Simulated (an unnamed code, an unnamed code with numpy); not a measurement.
# LuGaN2 (invented, alpha-NaFeO2 type): pressure against V/V0, fitted and tested on a withheld row

System: LuGaN2 (invented, alpha-NaFeO2 type), 1 Ga, 1 Lu and 2 N in the cell, space group R-3m. Cell as run: a = 5.436, b = 5.436, c = 5.436 Å, angles 34.8, 34.8, 34.8°, 4 atoms. From the study “LuGaN2 (invented, alpha-NaFeO2 type): band edges against volume”.

Method: DFT PBE, scalar-relativistic, plane waves, PAW (unnamed code). Settings shared by all rows: cutoff 420 eV, 12×12×12 k-mesh. A parabola through the 3 points from -9.2 to 0.0 GPa with the conduction minimum at Γ gives a gap of 1.54 eV and a slope of 42 meV/GPa at zero pressure. Semilocal functionals usually give gaps that are too small, and light masses that are too light along with them. Spin–orbit coupling is left out, which can shift and split bands of the heavier elements. The structure was built on a prototype and is not known to exist; its stability against other structures was not tested.

The table, with one value held back:

| V/V0 | pressure (GPa) |
| --- | --- |
| 0.85 | 42.13 |
| 0.9 | 24.09 |
| 0.94 | 12.85 |
| 0.97 | 5.89 |
| 1 | 0.00 |
| 1.03 | ? |
| 1.06 | -9.24 |

Q: What pressure should the row at V/V0 = 1.03 hold? Fit a suitable law to the other rows.

**Law.** The bulk modulus is B = −dP/d ln V, and it changes with volume, so the pressure is fitted as a parabola in u = ln(V/0.97). In symbols, P = c0 + c1 u + c2 u², with pressure in GPa.

**Fit.** Least squares on 6 rows gives c0 = 5.8066, c1 = -210.98 and c2 = 479.146.

```csv
V/V0,u,computed,fit,computed − fit
0.85,-0.13206,42.13,42.025,0.105
0.9,-0.074901,24.09,24.297,-0.207
0.94,-0.031416,12.85,12.908,-0.058
0.97,0,5.89,5.807,0.083
1,0.030459,0.00,-0.175,0.175
1.06,0.088728,-9.24,-9.141,-0.099
```

At V = 0.97, where u = 0, the slope gives B = −dP/d ln V = 211 GPa. The fit crosses zero pressure at u = 0.0295, V = 0.999.

**Prediction.** At V/V0 = 1.03, u = 0.060018, so the law predicts -5.130 GPa. The computed value is -5.00 GPa, 0.130 above the prediction. The row lies between fitted rows, so this is an interpolation. The miss is about equal to the rms residual of the fit, 0.132.

Measured cost of this study's runs, whether or not they are used above (unnamed code, PBE, LuGaN2, 4 atoms, cutoff 420 eV), all on 4 threads of Arm Neoverse V2, shared host:

| run | k-mesh | dense mesh | runs | wall time |
| --- | --- | --- | --- | --- |
| SCF | 6×6×6 | – | 1 | 0.75 s |
| cell relaxation | 9×9×9 | – | 1 | 13 s |
| cell relaxation | 12×12×12 | – | 8 | 11 to 23 s each |
| SCF, dense-mesh levels and bands, from a saved state | 12×12×12 | 18×18×18 | 7 | 8.8 to 9.8 s each |
| SCF and states at listed k-points, from a saved state | 12×12×12 | – | 21 | 3.5 to 6 s each |

[Launcher and loader lines and one remark on files are left out of these logs.]

[Logs are printed without paths, hosts, clocks, repeated set-up lines and the standing remarks that a program may print on its own settings, such as how far it seeks lower states.]

[Hosts, paths, dates, database ids (printed as entryN), source tags and the programs' standing remarks are cut or masked in the printed files.]
